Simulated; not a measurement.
# Cu(111) / 4.5 Å vacuum / Ni(111) under bias, part 2 of 2

Do two unlike metals across vacuum rectify? Test case: Cu(111) / 4.5 Å vacuum / Ni(111).

unnamed code; plane-wave DFT, LDA, PAW files, collinear spin; density and current solved under bias between two reservoirs (Landauer), atoms on ideal sites; PAW set soft_1.

So far: Set-up; The bias sweep.

## (2) The bias sweep (continued)

Curves for up to five of the biases; the window between the two Fermi levels is ±V/2. Table of transmission per spin, zone mean, spin down by energy, zero at the mean Fermi level; read off at these points:

```csv
energy (eV),0 V,0.3 V,-0.3 V,0.6 V,-0.6 V
-0.576,-,-,-,0.0838,0.122
-0.540,-,-,-,0.0771,0.126
-0.468,-,-,-,0.0969,0.100
-0.432,-,0.0775,0.0935,0.0813,0.0955
-0.396,-,0.0759,0.0888,0.0703,0.0885
-0.360,-,0.0793,0.0812,0.0718,0.0810
-0.288,0.0802,0.0819,0.125,0.0763,0.0809
-0.252,0.0783,0.0733,0.0971,0.0763,0.0768
-0.216,0.0815,0.0762,0.0831,0.0770,0.0706
-0.180,0.108,0.0825,0.0847,0.0752,0.0778
-0.144,0.0820,0.0811,0.0772,0.0769,0.120
-0.108,0.0721,0.0805,0.0750,0.0753,0.0942
-0.072,0.0748,0.0810,0.0767,0.0704,0.0807
-0.036,0.0829,0.0775,0.115,0.0683,0.0833
0.000,0.0799,0.0763,0.0841,0.0681,0.0761
0.036,0.0780,0.0749,0.0715,0.0685,0.0750
0.072,0.0768,0.0685,0.0743,0.0675,0.0794
0.108,0.0751,0.0666,0.0851,0.0677,0.107
0.144,0.0763,0.0652,0.0810,0.0677,0.0884
0.216,0.0683,0.0612,0.0821,0.0709,0.0750
0.252,0.0662,0.0634,0.0795,0.0720,0.0866
0.288,0.0660,0.0661,0.0800,0.0724,0.0769
0.360,-,0.0698,0.0700,0.0705,0.0747
0.396,-,0.0715,0.0658,0.0721,0.0721
0.432,-,0.0733,0.0586,0.0739,0.0725
0.468,-,-,-,0.0757,0.0705
0.540,-,-,-,0.0797,0.0613
0.576,-,-,-,0.0820,0.0582
```

Open channels of the leads at 0 V, zone mean against energy, zero at the Fermi level:

```csv
energy (eV),channels left up,channels_left down,channels right up,channels_right down
-0.288,0.802,0.802,0.708,1.54
-0.252,0.802,0.802,0.647,1.60
-0.216,0.802,0.802,0.67,1.64
-0.180,0.802,0.802,0.625,1.64
-0.144,0.802,0.802,0.595,1.63
-0.108,0.802,0.802,0.625,1.73
-0.072,0.802,0.802,0.625,1.79
-0.036,0.802,0.802,0.655,1.99
0.000,0.802,0.802,0.655,2.12
0.036,0.802,0.802,0.655,2.27
0.072,0.787,0.787,0.7,2.23
0.108,0.787,0.787,0.685,2.11
0.144,0.787,0.787,0.685,2.06
0.180,0.787,0.787,0.715,1.96
0.216,0.787,0.787,0.715,1.69
0.252,0.787,0.787,0.715,1.49
0.288,0.787,0.787,0.715,1.28
```

Hartree potential energy less that at 0 V, planar mean against z:

```csv
z (Å),0.3 V (eV),-0.3 V (eV),0.6 V (eV),-0.6 V (eV)
0.0,0.0032,-0.0088,0.0075,-0.0153
2.5,0.0719,-0.0780,0.144,-0.152
5.0,0.138,-0.142,0.276,-0.280
7.5,0.154,-0.153,0.307,-0.310
10.0,0.153,-0.154,0.306,-0.310
12.5,0.151,-0.153,0.302,-0.308
15.0,0.148,-0.150,0.295,-0.302
17.5,0.146,-0.147,0.291,-0.298
20.0,0.141,-0.141,0.281,-0.285
22.5,0.139,-0.137,0.277,-0.273
25.0,0.138,-0.134,0.277,-0.266
27.5,0.133,-0.124,0.269,-0.240
30.0,0.139,-0.131,0.279,-0.251
32.5,-0.0542,0.0706,-0.0990,0.144
35.0,-0.141,0.139,-0.284,0.275
37.5,-0.140,0.138,-0.282,0.272
40.0,-0.143,0.141,-0.287,0.278
42.5,-0.143,0.141,-0.286,0.278
45.0,-0.141,0.139,-0.282,0.274
47.5,-0.142,0.140,-0.285,0.278
50.0,-0.144,0.142,-0.289,0.282
52.5,-0.143,0.142,-0.287,0.281
55.0,-0.144,0.142,-0.288,0.282
57.5,-0.144,0.143,-0.289,0.282
60.0,-0.123,0.119,-0.244,0.236
62.5,-0.0560,0.0510,-0.110,0.103
```

Spin density in the ca plane at fractional y = 0.667, with atoms of Cu and Ni within 0.2 Å of it.

Ten even steps from '0' (0.0 e/Å³) to '9' (1.7 e/Å³), each cell a mean:
```
00000000000000000000000000000000000000000000
00000000000000000000000000000000000000000000
00000000000000000000000000000000000000000000
00000000000000000000000000002100000000000000
00000000000000000000000000029500000000000002
00000000000000000000000000029500000000000002
00000000000000000000000000002100000000000000
00000000000000000000000000000000000000000000
```
Columns run along c (16.0 Å, from fractional 0.37 to 0.62 of the cell), rows up along a (2.6 Å). Atoms in or near the plane, at fractional coordinates: Cu at (0.43, 0.33), Ni at (0.53, 0.33).

Valence density in the ca plane at fractional y = 0.667, with atoms of Cu and Ni within 0.2 Å of it. It is the smooth field of the valence electrons, not physical close to the nuclei.

Ten steps, logarithmic in the rise over the least value, from '0' (0 e/Å³) to '9' (48 e/Å³), each cell a mean:
```
10112210001000122100000000001100122111222100
10112210001000122100000000001100122111221100
10011110112110112100000000012211111101111111
00001100256520011000000000146521111000111114
00000001379731000000000000269841000000000126
00000001379731000000000000269841000000000126
00001100256520001000000000146521011000111114
10011110122210111100000000012211111101111111
```
Columns run along c (16.0 Å, from fractional 0.37 to 0.62 of the cell), rows up along a (2.6 Å). Atoms in or near the plane, at fractional coordinates: Cu at (0.43, 0.33), Ni at (0.53, 0.33).

ELF in the ca plane at fractional y = 0.667, with atoms of Cu and Ni within 0.2 Å of it. It is the smooth field of the valence electrons, not physical close to the nuclei.

Ten even steps from '0' (0.03) to '9' (0.92), each cell a mean:
```
11111112221122111111100012222222111121111122
11111112221122111111100012222222111121111122
12111112111112111111100011111112111121111221
12211122112111222221100001135422211222112212
22222222126311222222100000159722222222223215
22222221126311222222100000159722222222222215
12211122112111222221100001135422211222112213
12211112111112111111100011111112111121111221
```
Columns run along c (16.0 Å, from fractional 0.37 to 0.62 of the cell), rows up along a (2.6 Å). Atoms in or near the plane, at fractional coordinates: Cu at (0.43, 0.33), Ni at (0.53, 0.33).

The biased cycles converged, and the potential of a lead differs from one period to the next by at most 47 meV, within some hundredths of an eV as wanted.

By hand: at 0.6 V the transmission averages 0.0720 per spin between −V/2 and V/2, so I ≈ G0 T V = 7.748×10⁻⁵ S × 0.0720 × 0.6 V = 3.3e-6 A, against 3.3e-6 A from the program's sum.

## (3) Slope of the curve

This step: plane-wave DFT, LDA, PAW files, collinear spin; density and current solved under bias between two reservoirs (Landauer), differences of the sweep; PAW set soft_1.

The dI/dV by differences by bias:

```csv
bias (V),dI/dV by differences (G0 a cell)
-0.450,0.0687
-0.150,0.0682
0.150,0.0710
0.450,0.0726
```

Rectification, by row:

```csv
|V| (V),I(+V) / |I(-V)|
0.3,1.041
0.6,1.049
```

## (4) What came out

| Property | Result |
| --- | --- |
| conductance at 0 V | 9.6e13 S/m² |
| current density at -0.6 V | -5.63e13 A/m² |
| current density at -0.3 V | -2.80e13 A/m² |
| current density at 0.3 V | 2.92e13 A/m² |
| current density at 0.6 V | 5.90e13 A/m² |
| voltage drop at 0.6 V | 0.567 V |

The junction passes 5.9e13 A/m² at 0.6 V and has a conductance of 9.6e13 S/m² at 0 V. With 0.070 G0 per surface cell the junction lies between tunnelling and contact. 94.5 % of the bias falls between the cuts in the two leads at 0.6 V, the rest at the reservoirs. From 0.3 to 0.6 V in size, I/V changes by a factor of 1.0 on the positive branch (near linear) and 1.0 on the negative one (near linear). At ±0.6 V the two directions differ by 4.9 % (26 % on the half mesh), too little to show a rectification. On every other k-point the current differs by up to 9.8 % (at -0.3 V), a sign, though no proof, that the mesh serves. One magnetic start was tried, and the two spins conduct in parallel without mixing. Ni(111) is stretched by 2.6 % in plane to fit Cu(111), at its own atomic volume.

Measured cost of a run of the study that this comes from (SCF and current under bias, LDA, spin-polarised, Cu12Ni13, 25 atoms, k-mesh 9×9×1, cutoff 420 eV): 65 min on 4 threads of Arm Neoverse V2, shared host.

[Logs are printed without paths, hosts, clocks, repeated set-up lines and the standing remarks that a program may print on its own settings, such as how far it seeks lower states.]

[Hosts, paths, dates, database ids (printed as entryN), source tags and the programs' standing remarks are cut or masked in the printed files.]
